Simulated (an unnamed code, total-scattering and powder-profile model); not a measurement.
**K2Mn: what the settings do to G(r)**

Space group I4/mmm (no. 139), a = 3.8878 Å, c = 17.4427 Å.

| site | atom | x | y | z |
| --- | --- | --- | --- | --- |
| 2a | Mn | 0 | 0 | 0 |
| 4e | K | 0 | 0 | 0.3629 |

The structure is made up (other elements in a known structure type) and was relaxed with DFT (PBEsol) in that symmetry; it need not be stable.

Simulated PDF in the usual small-box form: Gaussian pair peaks weighted by bi bj/⟨b⟩² (atomic numbers for X-rays), the baseline −4πρ₀r, resolution damping and a Fourier cut at Qmax. Base settings: X-ray weights (bi = Z), Uiso Mn 0.0117, K 0.0129 Å², Qmax 18 Å⁻¹, Qdamp 0.04 Å⁻¹, Qbroad 0 Å⁻¹, δ₂ 1 Å², r up to 10.0 Å.

Maxima of clear prominence from the shortest distance on (24 at most), r in Å (G in Å⁻²): 3.71 (4.1), 4.79 (0.1), 5.49 (0.3), 6.58 (2.7), 7.36 (1.7), 8.60 (1.8), 9.13 (0.8).

Change: Qmax to 35.

Maxima: 3.70 (4.1), 4.79 (0.1), 5.49 (0.3), 6.58 (2.7), 7.36 (1.7), 8.61 (1.8), 9.13 (0.8). Against the base, the maximum nearest 3.71 Å goes from 4.1 to 4.1 Å⁻² (shells may merge or split there), the r.m.s. of G beyond 7.0 Å goes from 1.20 to 1.21 and the largest change of G is +0.0 Å⁻², at 3.9 Å. Qmax sets the resolution: a lower cut widens all peaks alike and adds ripples of period 2π/Qmax.

Change: Qmax to 12.

Maxima: 3.73 (4.1), 4.81 (0.1), 5.48 (0.3), 6.58 (2.4), 7.36 (1.7), 8.55 (1.8), 9.10 (0.5). Against the base, the maximum nearest 3.71 Å goes from 4.1 to 4.1 Å⁻² (shells may merge or split there), the r.m.s. of G beyond 7.0 Å goes from 1.20 to 1.21 and the largest change of G is +0.4 Å⁻², at 8.9 Å. Qmax sets the resolution: a lower cut widens all peaks alike and adds ripples of period 2π/Qmax.

Change: Qdamp to 0.08.

Maxima: 3.71 (3.9), 4.79 (0.1), 5.49 (0.3), 6.58 (2.4), 7.36 (1.5), 8.60 (1.5), 9.13 (0.7). Against the base, the maximum nearest 3.71 Å goes from 4.1 to 3.9 Å⁻² (shells may merge or split there), the r.m.s. of G beyond 7.0 Å goes from 1.20 to 1.00 and the largest change of G is +0.5 Å⁻², at 9.6 Å. Qdamp scales G by exp(−(Qdamp r)²/2), so it lowers the near peaks least.

Change: δ₂ to 4.

Maxima: 3.70 (4.4), 4.79 (0.2), 5.49 (0.4), 6.58 (2.8), 7.36 (1.8), 8.61 (1.9), 9.13 (0.9). Against the base, the maximum nearest 3.71 Å goes from 4.1 to 4.4 Å⁻² (shells may merge or split there), the r.m.s. of G beyond 7.0 Å goes from 1.20 to 1.23 and the largest change of G is +0.4 Å⁻², at 3.7 Å. δ₂ narrows mostly the nearest peaks, as correlated motion does.

**Question.** One more setting was changed from the base, and the maxima became 3.95 (17.5), 4.80 (14.5), 5.50 (15.4), 6.09 (5.4), 7.23 (13.1), 7.80 (8.7), 9.14 (30.1). Which, and how?

Against the base, the maximum at 3.71 Å is no longer clear, the r.m.s. of G beyond 7.0 Å goes from 1.20 to 11.96, the largest change of G is -43.1 Å⁻², at 6.6 Å and the ripple well below the shortest distance goes from 0.00 to 0.06. The change: the radiation to neutrons. Distances stay, weights change with bi bj. Mn scatters neutrons with a negative length, so pairs with the other elements lower G in the neutron run, where the deepest near point is -31.5 Å⁻² at 3.60 Å.

Measured cost of a run of the study that this comes from (unnamed code, cell relaxation, PBEsol, spin-polarised, K2Mn, 3 atoms, k-mesh 8×8×8, cutoff 420 eV): 2.2 min on 4 threads of Arm Neoverse V1, shared host.

[A formula made up here can match a known compound.]
